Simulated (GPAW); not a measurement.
# The basis that the transmission of methoxybenzenedithiol between two Pt chains needs

Aim: T(E), conductance and thermopower of methoxybenzenedithiol between two Pt chains, and what cheaper settings cost in accuracy.

Program: GPAW 26.7.0. Level of theory: GPAW LCAO, PAW setups; Landauer transmission from Green's functions with principal layers (ASE), zero bias. Results are calculated unless marked as measured.

## 1. Starting point

The cell holds 30 atoms: 14 Pt, 2 S, 6 H, 7 C and 1 O. Its edges and angles: a = 13.974 Å, b = 9.126 Å, c = 41.529 Å, α = 90.0°, β = 90.0°, γ = 90.0°. Regions: left lead, 7 atoms (7 Pt); channel, 16 atoms (2 S, 6 H, 7 C and 1 O); right lead, 7 atoms (7 Pt). Vacuum lies along a and b. The structure is stacked along c, and the current runs across the ab planes.

## 2. Double-zeta polarised basis

The script solves lead and junction separately, takes H and S in the orbital basis, and joins semi-infinite leads through their self-energies; the dzp basis is the working standard.

Input file run.py:

```python
import json
import numpy as np
from ase import Atoms
from ase.transport.calculators import TransportCalculator
from gpaw import GPAW, FermiDirac
from gpaw.lcao.tools import get_lcao_hamiltonian
from scipy.linalg import eigh

# The junction with lead layers at both ends, along the third cell vector
device = Atoms(
    ['Pt', 'Pt', 'Pt', 'Pt', 'Pt', 'Pt', 'Pt', 'S', 'H', 'C', 'C', 'H', 'C', 'C', 'H', 'C', 'H', 'H', 'C', 'C', 'O', 'H', 'S', 'Pt', 'Pt', 'Pt', 'Pt', 'Pt', 'Pt', 'Pt'],
    positions=[
        [6.98680, 4.56309, 1.20000],
        [6.98680, 4.56309, 3.60000],
        [6.98680, 4.56309, 6.00000],
        [6.98680, 4.56309, 8.40000],
        [6.98680, 4.56309, 10.80000],
        [6.98680, 4.56309, 13.20000],
        [6.98680, 4.56309, 15.60000],
        [7.74409, 3.87661, 17.71607],
        [5.13136, 4.02392, 19.01656],
        [7.25835, 4.03447, 19.42217],
        [5.90904, 4.08149, 19.77406],
        [9.28205, 4.04567, 20.11589],
        [8.24084, 4.09225, 20.41860],
        [5.54091, 4.19786, 21.11519],
        [4.48515, 4.23420, 21.37504],
        [7.88276, 4.20851, 21.76756],
        [10.46689, 5.05112, 21.86430],
        [10.40961, 3.25000, 22.01314],
        [6.51898, 4.26339, 22.11427],
        [10.16215, 4.20479, 22.48852],
        [8.77795, 4.27561, 22.80729],
        [10.72361, 4.26443, 23.42587],
        [5.97581, 4.41295, 23.81291],
        [6.98680, 4.56309, 25.92901],
        [6.98680, 4.56309, 28.32901],
        [6.98680, 4.56309, 30.72901],
        [6.98680, 4.56309, 33.12901],
        [6.98680, 4.56309, 35.52901],
        [6.98680, 4.56309, 37.92901],
        [6.98680, 4.56309, 40.32901]],
    cell=[[13.97361, 0.0, 0.0], [0.0, 9.12618, 0.0], [0.0, 0.0, 41.52901]],
    pbc=True)

# One principal layer of the lead: the first 5 atoms of the device
lead = Atoms(
    ['Pt', 'Pt', 'Pt', 'Pt', 'Pt'],
    positions=[
        [6.98680, 4.56309, 1.20000],
        [6.98680, 4.56309, 3.60000],
        [6.98680, 4.56309, 6.00000],
        [6.98680, 4.56309, 8.40000],
        [6.98680, 4.56309, 10.80000]],
    cell=[[13.97361, 0.0, 0.0], [0.0, 9.12618, 0.0], [0.0, 0.0, 12.0]],
    pbc=True)

settings = dict(mode='lcao', basis='dzp', xc='PBE', h=0.18,
                occupations=FermiDirac(0.1), maxiter=250,
                mixer=dict(beta=0.1, nmaxold=8, weight=100.0),
                convergence=dict(density=0.0001))
energies = np.arange(-2, 2 + 1e-9, 0.05)
eta = 0.0001
n1, n2 = 1, 1
# k and -k transmit alike, so half of the mesh across the current serves
mesh = [(i, j) for i in range(n1) for j in range(n2) if (i, j) <= (-i % n1, -j % n2)]
weights = np.array([1 if (i, j) == (-i % n1, -j % n2) else 2 for i, j in mesh]) / (n1 * n2)

# [... helper functions left out ...]
fermi_lead = ground_state(lead, (1, 1, 10), 'lead.txt')
fermi_device = ground_state(device, (1, 1, 2), 'device.txt')
# [... loop over the mesh left out, but for ...]
        # Shift the lead onto the potential of the device's first layer
        shift = ((H[:, 0, 0] - H0[:, 0, 0]) / S0[0, 0]).real.mean()
# [...]
kT = 8.617333e-5 * 500
bias = [0.1, 0.2, 0.5, 1.0, 1.5, 2.0]
# [... integrals and printing left out ...]
```

Started as:

```
OMP_NUM_THREADS=1 OPENBLAS_NUM_THREADS=2 python run.py
```

Output:

```text
basis functions: device 538, principal layer 135
Fermi level: lead -5.0288 eV, device -4.7139 eV; lead shifted by 0.0062 eV
largest coupling past the next layer 8.09e-06 eV, largest misfit of the first layer 0.246 eV
  E-E_F (eV)   T (one spin)  [channel counts left out]
    -2.000    8.1694e-01
    -1.950    8.5454e-01
    -1.900    8.8754e-01
    -1.850    9.1513e-01
    -1.800    9.3672e-01
    -1.750    9.5198e-01
    -1.700    9.6067e-01
    -1.650    9.6229e-01
    -1.600    9.5546e-01
    -1.550    9.3454e-01
    -1.500    8.9566e-01
    -1.450    8.2193e-01
    -1.400    6.7723e-01
    -1.350    4.0910e-01
    -1.300    8.0625e-02
    -1.250    6.7967e-02
[...]
1.650    3.0283e-06
     1.700    4.8890e-06
     1.750    7.1444e-06
     1.800    9.7865e-06
     1.850    1.2816e-05
     1.900    1.6240e-05
     1.950    2.0074e-05
     2.000    2.4341e-05
conductance at 500 K: 0.98975 G0 a cell; thermopower 0.6339 uV/K
current from the zero-bias T(E) at 0.1 V: 7.6597 uA
current from the zero-bias T(E) at 0.2 V: 15.264 uA
current from the zero-bias T(E) at 0.5 V: 37.137 uA
current from the zero-bias T(E) at 1.0 V: 68.113 uA
current from the zero-bias T(E) at 1.5 V: 90.836 uA
current from the zero-bias T(E) at 2.0 V: 107.7 uA
```

It took 5.4 min on 2 threads of Arm Neoverse V2, shared host; peak memory 2.9 GiB.

This step gave:

```
conductance                                    : 0.9898 G₀
largest coupling past the next principal layer : 8.09e-6 eV
largest misfit of the first principal layer    : 0.2457 eV
shift that aligns the lead                     : 0.006178 eV
basis functions of the junction                : 538
basis functions of a principal layer           : 135
transmission at the Fermi level (one spin)     : 0.9980
```

One spin. The transmission, zone mean by energy, zero at the Fermi level:

```tsv
energy (eV)	transmission, zone mean
-2.00	0.817
-1.85	0.915
-1.70	0.961
-1.65	0.962
-1.60	0.955
-1.45	0.822
-1.30	0.0806
-1.15	0.714
-1.05	0.919
-1.00	0.926
-0.90	0.835
-0.75	0.845
-0.60	0.901
-0.50	0.792
-0.35	0.956
-0.20	0.941
-0.05	0.999
0.00	0.998
0.05	0.991
0.20	0.936
0.35	0.790
0.50	0.594
0.60	0.404
0.75	6.3e-4
0.90	1.3e-4
1.05	4.2e-5
1.15	1.9e-5
1.30	4.4e-6
1.45	6.6e-8
1.60	1.6e-6
1.70	4.9e-6
1.85	1.3e-5
2.00	2.4e-5
```

Not self-consistent under bias; the bias window is split evenly. The current through one cell, from the zero-bias transmission by bias:

```tsv
bias (V)	current through one cell, from the zero-bias transmission (μA)
0.100	7.66
0.200	15.3
0.500	37.1
1.000	68.1
1.500	90.8
2.000	108
```

Table of transmission of the three most open eigenchannels by energy, zero at the Fermi level:

```tsv
energy (eV)	channel 1	channel 2	channel 3
-2.00	0.802	0.0129	0.00239
-1.85	0.899	0.0141	0.00242
-1.70	0.944	0.0142	0.00230
-1.60	0.940	0.0137	0.00215
-1.45	0.805	0.0147	0.00236
-1.30	0.0653	0.0130	0.00225
-1.15	0.698	0.0132	0.00229
-1.05	0.905	0.0124	0.00221
-0.90	0.819	0.0138	0.00214
-0.75	0.830	0.0132	0.00184
-0.60	0.888	0.0110	0.00161
-0.50	0.779	0.0106	0.00160
-0.35	0.944	0.0108	0.00120
-0.20	0.932	0.00816	0.00133
-0.05	0.991	0.00729	0.00135
0.00	0.990	0.00665	0.00132
0.05	0.984	0.00584	0.00127
0.20	0.932	0.00295	0.00106
0.35	0.788	0.00100	2.4e-4
0.50	0.593	7.7e-4	1.0e-4
0.60	0.403	5.4e-4	6.0e-5
0.75	6.3e-4	2.8e-10	1.7e-10
0.90	1.3e-4	0	0
1.05	4.2e-5	0	0
1.15	1.9e-5	0	0
1.30	4.4e-6	5.1e-12	0
1.45	6.6e-8	7.0e-10	0
1.60	1.6e-6	4.9e-11	0
1.70	4.9e-6	2.1e-11	0
1.85	1.3e-5	1.3e-11	0
2.00	2.4e-5	1.0e-11	0
```

Couplings past the next layer reach 8.1e-6 eV, small enough to drop; the matrix elements of the cell's first layer differ from the bulk lead's by up to 0.25 eV. That layer keeps its own values in the calculation, and only beyond it is the lead taken as perfect. The Fermi levels of lead and junction count from different zeros of potential, one for each periodic cell; with both set to zero, the small remaining shift is what aligns them. Without spin-orbit coupling, which is large for these atoms, channel counts and T are those of the scalar-relativistic bands. By hand: G = 0.9898 × 77.48 μS = 76.7 μS, a resistance of 13.0 kΩ; at 0.1 V a linear junction would pass 7.67 μA, and the integral over the bias window gives 7.66 μA.

## 3. Single-zeta polarised basis

One radial function a shell plus polarisation makes the matrices smaller; the question is what that costs.

run.py: that of step 2 with these lines changed.

```diff
@@ -57,3 +57,3 @@
 
-settings = dict(mode='lcao', basis='dzp', xc='PBE', h=0.18,
+settings = dict(mode='lcao', basis='szp(dzp)', xc='PBE', h=0.18,
                 occupations=FermiDirac(0.1), maxiter=250,
```

Output:

```text
basis functions: device 324, principal layer 75
Fermi level: lead -5.1563 eV, device -4.9901 eV; lead shifted by 0.0037 eV
largest coupling past the next layer 8.13e-06 eV, largest misfit of the first layer 0.246 eV
  E-E_F (eV)   T (one spin)  [channel counts left out]
    -2.000    6.3116e-01
    -1.950    6.6222e-01
    -1.900    6.8316e-01
    -1.850    6.8414e-01
    -1.800    6.4458e-01
    -1.750    5.1910e-01
    -1.700    2.4235e-01
    -1.650    1.7210e-02
    -1.600    2.8406e-01
    -1.550    6.3894e-01
    -1.500    7.6716e-01
    -1.450    8.5613e-01
    -1.400    9.0931e-01
    -1.350    9.3963e-01
    -1.300    9.5419e-01
    -1.250    9.2607e-01
[...]
1.650    2.8119e-05
     1.700    3.3631e-05
     1.750    3.9695e-05
     1.800    4.6364e-05
     1.850    5.3701e-05
     1.900    6.1786e-05
     1.950    7.0713e-05
     2.000    8.0598e-05
conductance at 500 K: 0.97953 G0 a cell; thermopower 2.872 uV/K
current from the zero-bias T(E) at 0.1 V: 7.5819 uA
current from the zero-bias T(E) at 0.2 V: 15.117 uA
current from the zero-bias T(E) at 0.5 V: 36.792 uA
current from the zero-bias T(E) at 1.0 V: 65.764 uA
current from the zero-bias T(E) at 1.5 V: 84.744 uA
current from the zero-bias T(E) at 2.0 V: 99.003 uA
```

Elapsed: 3.8 min, on 2 threads; peak memory 2.8 GiB.

Numbers from this step:

```
conductance                                    : 0.9795 G₀
largest coupling past the next principal layer : 8.13e-6 eV
shift that aligns the lead                     : 0.003682 eV
basis functions of the junction                : 324
basis functions of a principal layer           : 75
transmission at the Fermi level (one spin)     : 0.9862
```

One spin. The transmission, zone mean by energy, zero at the Fermi level:

energy (eV), transmission, zone mean and a bar:
```
   -2.000       0.63 ###################
   -1.850       0.68 ####################
   -1.800       0.64 ###################
   -1.600       0.28 #########
   -1.400       0.91 ###########################
   -1.300       0.95 #############################
   -1.200       0.89 ###########################
   -1.000       0.77 #######################
   -0.800       0.73 ######################
   -0.650       0.83 #########################
   -0.600       0.80 ########################
   -0.400       0.79 ########################
   -0.350       0.97 #############################
   -0.200       0.98 #############################
   -0.100       1.00 ##############################
    0.000       0.99 ##############################
    0.200       0.89 ###########################
    0.400       0.65 ###################
    0.600       0.26 ########
    0.800       0.00 
    1.000       0.00 
    1.200       0.00 
    1.400       0.00 
    1.600       0.00 
    1.800       0.00 
    2.000       0.00
```

Not self-consistent under bias; the bias window is split evenly. Current through one cell, from the zero-bias transmission against bias:

```tsv
bias (V)	current through one cell, from the zero-bias transmission (μA)
0.100	7.58
0.200	15.1
0.500	36.8
1.000	65.8
1.500	84.7
2.000	99.0
```

Table of transmission of the three most open eigenchannels by energy, zero at the Fermi level:

```tsv
energy (eV)	channel 1	channel 2	channel 3
-2.00	0.619	0.0114	0.00104
-1.85	0.670	0.0132	9.9e-4
-1.70	0.228	0.0139	9.1e-4
-1.60	0.269	0.0137	9.5e-4
-1.45	0.843	0.0126	9.2e-4
-1.30	0.941	0.0119	0.00112
-1.15	0.885	0.0116	0.00117
-1.05	0.828	0.0107	0.00119
-0.90	0.656	0.0112	0.00123
-0.75	0.763	0.0111	9.7e-4
-0.60	0.791	0.00917	9.4e-4
-0.50	0.659	0.00912	9.6e-4
-0.35	0.956	0.00966	6.5e-4
-0.20	0.974	0.00796	7.5e-4
-0.05	0.988	0.00731	7.9e-4
0.00	0.979	0.00673	7.8e-4
0.05	0.965	0.00593	7.7e-4
0.20	0.891	0.00275	6.6e-4
0.35	0.717	5.4e-4	1.1e-4
0.50	0.490	3.6e-4	4.0e-5
0.60	0.260	2.3e-4	1.7e-5
0.75	1.4e-4	5.3e-11	0
0.90	2.5e-5	0	0
1.05	3.0e-6	2.4e-12	0
1.15	2.5e-8	6.6e-10	0
1.30	2.8e-6	9.2e-12	0
1.45	1.1e-5	3.3e-12	0
1.60	2.3e-5	2.0e-12	0
1.70	3.4e-5	1.7e-12	0
1.85	5.4e-5	1.4e-12	0
2.00	8.1e-5	1.3e-12	0
```

The conductance, 0.980 G₀, lies 1.0 % below that of the dzp run.

## 4. Minimal basis

The minimal basis is the cheapest rung: no second zeta and no polarisation.

run.py: that of step 3 with these lines changed.

```diff
@@ -57,3 +57,3 @@
 
-settings = dict(mode='lcao', basis='szp(dzp)', xc='PBE', h=0.18,
+settings = dict(mode='lcao', basis='sz(dzp)', xc='PBE', h=0.18,
                 occupations=FermiDirac(0.1), maxiter=250,
```

Output:

```text
basis functions: device 214, principal layer 60
Fermi level: lead -5.1795 eV, device -5.0486 eV; lead shifted by 0.0048 eV
largest coupling past the next layer 8.11e-06 eV, largest misfit of the first layer 0.086 eV
  E-E_F (eV)   T (one spin)  [channel counts left out]
    -2.000    6.0894e-01
    -1.950    5.5475e-01
    -1.900    4.0965e-01
[...]
1.950    1.1616e-07
     2.000    8.3515e-09
conductance at 500 K: 0.92596 G0 a cell; thermopower 7.017 uV/K
current from the zero-bias T(E) at 0.1 V: 7.1669 uA
current from the zero-bias T(E) at 0.2 V: 14.287 uA
current from the zero-bias T(E) at 0.5 V: 34.665 uA
current from the zero-bias T(E) at 1.0 V: 59.332 uA
current from the zero-bias T(E) at 1.5 V: 75.042 uA
current from the zero-bias T(E) at 2.0 V: 88.4 uA
```

Wall time 3.1 min (2 threads); peak memory 2.7 GiB.

This step gave:

| Item | Value |
| --- | --- |
| conductance | 0.9260 G₀ |
| largest coupling past the next principal layer | 8.11e-6 eV |
| largest misfit of the first principal layer | 0.08578 eV |
| shift that aligns the lead | 0.004752 eV |
| basis functions of the junction | 214 |
| basis functions of a principal layer | 60 |
| transmission at the Fermi level (one spin) | 0.9327 |

One spin. The transmission, zone mean by energy, zero at the Fermi level:

```tsv
energy (eV)	transmission, zone mean
-2.00	0.609
-1.90	0.410
-1.80	0.0161
-1.70	0.501
-1.55	0.855
-1.45	0.924
-1.35	0.951
-1.25	0.891
-1.15	0.874
-1.05	0.801
-0.90	0.642
-0.80	0.668
-0.70	0.729
-0.60	0.699
-0.50	0.574
-0.40	0.594
-0.25	0.950
-0.20	1.00
-0.15	0.995
-0.05	0.957
0.00	0.933
0.05	0.905
0.15	0.828
0.25	0.715
0.40	0.492
0.50	0.345
0.60	0.146
0.70	4.9e-4
0.80	2.5e-4
0.90	1.6e-4
1.05	9.2e-5
1.15	6.6e-5
1.25	4.7e-5
1.35	3.3e-5
1.45	2.2e-5
1.55	1.4e-5
1.70	6.2e-6
1.80	2.7e-6
1.90	6.1e-7
2.00	8.4e-9
```

The conductance, 0.926 G₀, lies 6.4 % below that of the dzp run.

## 5. LDA in the dzp basis: xc = "LDA"

Back in the dzp basis, the functional changes from PBE to LDA, to set the spread between functionals beside that between bases.

run.py: that of step 4 with these lines changed.

```diff
@@ -57,3 +57,3 @@
 
-settings = dict(mode='lcao', basis='sz(dzp)', xc='PBE', h=0.18,
+settings = dict(mode='lcao', basis='dzp', xc='LDA', h=0.18,
                 occupations=FermiDirac(0.1), maxiter=250,
```

Output:

```text
basis functions: device 538, principal layer 135
Fermi level: lead -5.3499 eV, device -5.0034 eV; lead shifted by 0.0049 eV
largest coupling past the next layer 8.32e-06 eV, largest misfit of the first layer 0.227 eV
  E-E_F (eV)   T (one spin)  [channel counts left out]
    -2.000    7.8736e-01
    -1.950    8.2557e-01
    -1.900    8.5939e-01
[...]
1.950    1.6795e-05
     2.000    2.0647e-05
conductance at 500 K: 0.98944 G0 a cell; thermopower -0.6536 uV/K
current from the zero-bias T(E) at 0.1 V: 7.6557 uA
current from the zero-bias T(E) at 0.2 V: 15.247 uA
current from the zero-bias T(E) at 0.5 V: 37.028 uA
current from the zero-bias T(E) at 1.0 V: 68.665 uA
current from the zero-bias T(E) at 1.5 V: 91.907 uA
current from the zero-bias T(E) at 2.0 V: 108.73 uA
```

The job ended after 4.5 min (2 threads; peak memory 2.9 GiB).

This step gave:

| Quantity | Value |
| --- | --- |
| conductance | 0.9894 G₀ |
| largest coupling past the next principal layer | 8.32e-6 eV |
| largest misfit of the first principal layer | 0.2267 eV |
| shift that aligns the lead | 0.004875 eV |
| basis functions of the junction | 538 |
| basis functions of a principal layer | 135 |
| transmission at the Fermi level (one spin) | 0.9993 |

One spin. Transmission, zone mean against energy, zero at the Fermi level:

```tsv
energy (eV)	transmission, zone mean
-2.000	0.787
-1.800	0.911
-1.650	0.942
-1.600	0.938
-1.400	0.705
-1.200	0.342
-1.000	0.925
-0.800	0.850
-0.600	0.904
-0.400	0.767
-0.300	0.967
-0.200	0.896
0.000	0.999
0.200	0.952
0.400	0.762
0.600	0.432
0.800	3.2e-4
1.000	6.4e-5
1.200	1.5e-5
1.400	1.3e-6
1.600	8.5e-7
1.800	7.7e-6
2.000	2.1e-5
```

The conductance equals that of the dzp run to 0.2 %.

## 6. Cost and result by level

Times are for 2 threads of Arm Neoverse V2, shared host. The series side by side:

```tsv
no.	run	conductance (G₀)	time	memory (GiB)
1	dzp	0.9898	5.4 min	2.9
2	szp	0.9795	3.8 min	2.8
3	sz	0.9260	3.1 min	2.7
4	dzp LDA	0.9894	4.5 min	2.9
```

## 7. The levels side by side

The curves are compared point by point over the common energies.

This step: comparison of transmission and cost over codes and levels (GPAW 26.7.0).

Ladder, by row:

```tsv
step	code	T at the Fermi level (sum over the listed spins)	conductance (G0)	r.m.s. T(E) from the first	wall time (s)	peak memory (GiB)	threads
dzp	GPAW	0.998	0.9898	0	324.3	2.9	2
szp	GPAW	0.9862	0.9795	0.2431	229	2.8	2
sz	GPAW	0.9327	0.926	0.2662	184.4	2.7	2
dzp-LDA	GPAW	0.9993	0.9894	0.02717	271.7	2.9	2
```

(Part 1 of 2 ends here.)

[Logs are printed without paths, hosts, clocks, repeated set-up lines and the standing remarks that a program may print on its own settings, such as how far it seeks lower states.]

[Hosts, paths, dates, database ids (printed as entryN), source tags and the programs' standing remarks are cut or masked in the printed files.]
